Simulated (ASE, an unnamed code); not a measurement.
# Random rock-salt alloy of MnO and NiO (512 atoms): cheaper and dearer calculations compared, part 3 of 3

Aim: see how far forces, energy and pressure of random rock-salt alloy of MnO and NiO (512 atoms) move when the settings change, and what each change costs. A setting counts as converged where the r.m.s. difference of forces stays under 1 % of the r.m.s. force.

unnamed code; Kohn-Sham DFT, PBE, PAW (set soft_2), plane waves.

The cell: 160 Ni, 256 O and 96 Mn. The host structure and its lattice constant were typed by rule, without a check against the phase diagram. Without a Hubbard term or exact exchange, open shells on Mn and Ni are likely too delocalised. Only the Γ point is sampled, in a cell whose shortest periodic width is 17 Å.

So far. Step 6 (Cutoff 500 eV): Forces differ from the reference by 14 meV/Å r.m.s., 5.5 % of their size; the energy by -4.8 meV/atom. The magnetic state differs (moment -18.6 against -22.0 μB), so this needn't be the setting's effect alone.

## Step 8: The reference in detail (continued)

The levels nearest the highest filled one (over half full), pooled over k-points and spins:

| level less the highest filled one (eV) | occupation |
| --- | --- |
| -0.0119 | 0.804 |
| -0.0104 | 0.781 |
| -0.0086 | 0.749 |
| -0.0064 | 0.708 |
| -0.003 | 0.638 |
| 0 | 0.573 |
| 0.0045 | 0.473 |
| 0.0065 | 0.427 |
| 0.013 | 0.29 |
| 0.0149 | 0.256 |
| 0.0201 | 0.171 |
| 0.0248 | 0.111 |

Mean Löwdin charges: Mn +1.19, Ni +1.00, O -0.96 e (they miss 0.49 % of the electrons, so they add up to more than the cell's charge). The cell holds a total moment of -22.0 μB, from site moments of up to 3.9 μB that point both ways; no search proves this magnetic order the lowest.

## Step 9: Local order

These statistics describe the geometry on which the runs were made.

Density 6.22 g/cm³, 9.783 Å³ an atom.

Pair distribution functions g(r), in bins of 0.2 Å:

| r (Å) | total | O-O | O-Ni | O-Mn | Ni-Ni | Ni-Mn | Mn-Mn |
| --- | --- | --- | --- | --- | --- | --- | --- |
| 2.00 | 0.43 | 0.00 | 0.78 | 1.01 | 0.00 | 0.00 | 0.00 |
| 2.20 | 4.67 | 0.00 | 9.45 | 9.23 | 0.00 | 0.00 | 0.00 |
| 2.40 | 0.00 | 0.00 | 0.00 | 0.00 | 0.00 | 0.00 | 0.00 |
| 2.60 | 0.00 | 0.00 | 0.00 | 0.00 | 0.00 | 0.00 | 0.00 |
| 2.80 | 0.00 | 0.00 | 0.00 | 0.00 | 0.00 | 0.00 | 0.00 |
| 3.00 | 5.09 | 10.18 | 0.00 | 0.00 | 10.28 | 10.06 | 10.40 |
| 3.20 | 0.01 | 0.04 | 0.00 | 0.00 | 0.00 | 0.04 | 0.00 |
| 3.40 | 0.00 | 0.00 | 0.00 | 0.00 | 0.00 | 0.00 | 0.00 |
| 3.60 | 1.00 | 0.00 | 1.96 | 2.07 | 0.00 | 0.00 | 0.00 |
| 3.80 | 1.27 | 0.00 | 2.58 | 2.47 | 0.00 | 0.00 | 0.00 |
| 4.00 | 0.00 | 0.00 | 0.00 | 0.00 | 0.00 | 0.00 | 0.00 |
| 4.20 | 1.01 | 2.01 | 0.00 | 0.00 | 1.88 | 2.14 | 2.04 |
| 4.40 | 0.27 | 0.54 | 0.00 | 0.00 | 0.62 | 0.49 | 0.39 |
| 4.60 | 0.00 | 0.00 | 0.00 | 0.01 | 0.00 | 0.00 | 0.00 |
| 4.80 | 4.08 | 0.00 | 8.14 | 8.14 | 0.00 | 0.00 | 0.00 |
| 5.00 | 0.00 | 0.00 | 0.00 | 0.00 | 0.00 | 0.00 | 0.00 |
| 5.20 | 3.36 | 6.70 | 0.00 | 0.00 | 6.70 | 6.76 | 6.66 |
| 5.40 | 0.04 | 0.09 | 0.00 | 0.00 | 0.09 | 0.08 | 0.08 |
| 5.60 | 0.00 | 0.00 | 0.00 | 0.00 | 0.00 | 0.00 | 0.00 |
| 5.80 | 0.00 | 0.00 | 0.00 | 0.00 | 0.00 | 0.00 | 0.00 |
| 6.00 | 1.23 | 2.47 | 0.00 | 0.00 | 2.40 | 2.57 | 2.28 |
| 6.20 | 0.04 | 0.09 | 0.00 | 0.00 | 0.08 | 0.10 | 0.08 |
| 6.40 | 2.83 | 0.00 | 5.67 | 5.67 | 0.00 | 0.00 | 0.00 |
| 6.60 | 0.03 | 0.05 | 0.01 | 0.01 | 0.04 | 0.05 | 0.05 |
| 6.80 | 2.02 | 4.04 | 0.00 | 0.00 | 4.06 | 4.01 | 4.09 |
| 7.00 | 1.10 | 0.00 | 2.20 | 2.17 | 0.00 | 0.00 | 0.00 |
| 7.20 | 0.76 | 0.00 | 1.51 | 1.53 | 0.00 | 0.00 | 0.00 |
| 7.40 | 0.57 | 1.13 | 0.00 | 0.00 | 1.13 | 1.14 | 1.12 |

Bonds by pair of elements; cutoffs follow the first minimum of g(r), held within bounds set by covalent radii, and pairs that aren't listed don't count as bonded:

| pair A-B | cutoff (Å) | bonds | mean length (Å) | spread (Å) | shortest (Å) | B about A | A about B |
| --- | --- | --- | --- | --- | --- | --- | --- |
| O-Ni | 2.58 | 960 | 2.14 | 0.027 | 2.06 | 3.75 | 6 |
| O-Mn | 2.58 | 576 | 2.14 | 0.028 | 2.06 | 2.25 | 6 |

How many atoms have how many bonded neighbours:

| element | mean | 6 |
| --- | --- | --- |
| Mn | 6 | 96 |
| Ni | 6 | 160 |
| O | 6 | 256 |

For some of the pairs, g(r) has its first main peak near 3.02 Å (O-O), 2.14 Å (O-Ni), 2.14 Å (O-Mn), 3.03 Å (Ni-Ni), 3.02 Å (Ni-Mn) and 3.02 Å (Mn-Mn). With the cutoffs above, all Mn atoms have 6, all Ni atoms have 6 and all O atoms have 6 bonded neighbours.

The surroundings of Mn185, which bears the longest force, nearest first, numbered as they follow in the input and with coordinates relative to it.

| atom | x | y | z | distance (Å) | bonds | Löwdin charge (e) | moment (μB) | Fx | Fy | Fz (eV/Å) |
| --- | --- | --- | --- | --- | --- | --- | --- | --- | --- | --- |
| Mn185 | 0.00 | 0.00 | 0.00 | 0.00 | 6 | 1.18 | 3.84 | -0.39 | -0.56 | 1.30 |
| O186 | 2.08 | -0.01 | 0.03 | 2.08 | 6 | -0.99 | 0.18 | 0.23 | -0.36 | 0.08 |
| O182 | -0.04 | 0.01 | -2.12 | 2.12 | 6 | -0.98 | 0.14 | 0.12 | -0.10 | 0.21 |
| O190 | -0.03 | -0.03 | 2.13 | 2.13 | 6 | -0.97 | 0.02 | 0.04 | 0.09 | 0.44 |
| O160 | -0.02 | -2.14 | 0.03 | 2.14 | 6 | -0.94 | -0.05 | -0.16 | -0.23 | -0.10 |
| O192 | -0.05 | 2.14 | 0.00 | 2.14 | 6 | -0.98 | 0.07 | 0.20 | -0.19 | -0.12 |
| O58 | -2.17 | -0.02 | 0.02 | 2.17 | 6 | -0.97 | -0.01 | -0.29 | -0.50 | 0.01 |
| Mn63 | -2.12 | 2.07 | 0.02 | 2.96 | 6 | 1.18 | -3.80 | -0.45 | 0.36 | 0.23 |

The column of bonds counts only the pairs O-Ni within 2.58 Å, O-Mn within 2.58 Å; other neighbours, such as metal atoms beside each other in a compound, aren't counted, and periodic images can show an atom twice.

## Step 10: What came out

| Item | Value |
| --- | --- |
| free energy per atom | -2839.2537 eV/atom |
| density | 6.219 g/cm³ |
| pressure | 1.136 GPa |
| r.m.s. force component | 0.2534 eV/Å |
| wall time of the 5 DFT runs | 21 min |

No finished run tests a higher cutoff or a denser k-mesh on its own, so convergence there is open, and in a cell without a clear gap sampling can be the largest error. Cutoff 250 eV (42 %) changed the magnetic state too, but an energy error of 1869 meV/atom shows a basis that is too small in any case. Cutoff 500 eV (5.5 %) and functional LDA (42 %) can't be judged, since the magnetic state or the way of reaching it differed too. Dispersion D3(BJ) (1.3 %) is in doubt, since the dispersion model switches parameters near this geometry.

19 levels are partly filled, by over 2 % (at Γ alone): no clear gap opens at this level. The cell holds a total moment of -22.0 μB, from site moments of up to 3.9 μB that point both ways; no search proves this magnetic order the lowest. With the cutoffs above, all Mn atoms have 6, all Ni atoms have 6 and all O atoms have 6 bonded neighbours.

**Limits.** The geometry was built by rule, was displaced at random and isn't relaxed at this level: its force components are 0.25 eV/Å r.m.s. The run was spin polarised, started with 122 moments up and 134 down in a pattern of our own, ending at -22.0 μB in the cell; that starting order needn't be the real material's, and it bears on forces, charges and levels.

Wall times in the study that this comes from, which may hold more runs than are used here (unnamed code, Mn3Ni5O8, 512 atoms, k-mesh 1×1×1), all on 1 × NVIDIA GB200 with 32 threads of Arm Neoverse V2, shared host:

| run | level | cutoff | wall time |
| --- | --- | --- | --- |
| SCF and DOS | PBE, spin-polarised | 420 eV | 75 s |
| SCF and DOS | PBE+D3(BJ), spin-polarised | 420 eV | 71 s |
| SCF and DOS | LDA, spin-polarised | 420 eV | 6.8 min |
| SCF and DOS (altered settings) | PBE, spin-polarised | 250 eV | 3.8 min |
| SCF and DOS | PBE, spin-polarised | 500 eV | 7.5 min |

[Hosts, paths, dates, database ids (printed as entryN), source tags and the programs' standing remarks are cut or masked in the printed files.]
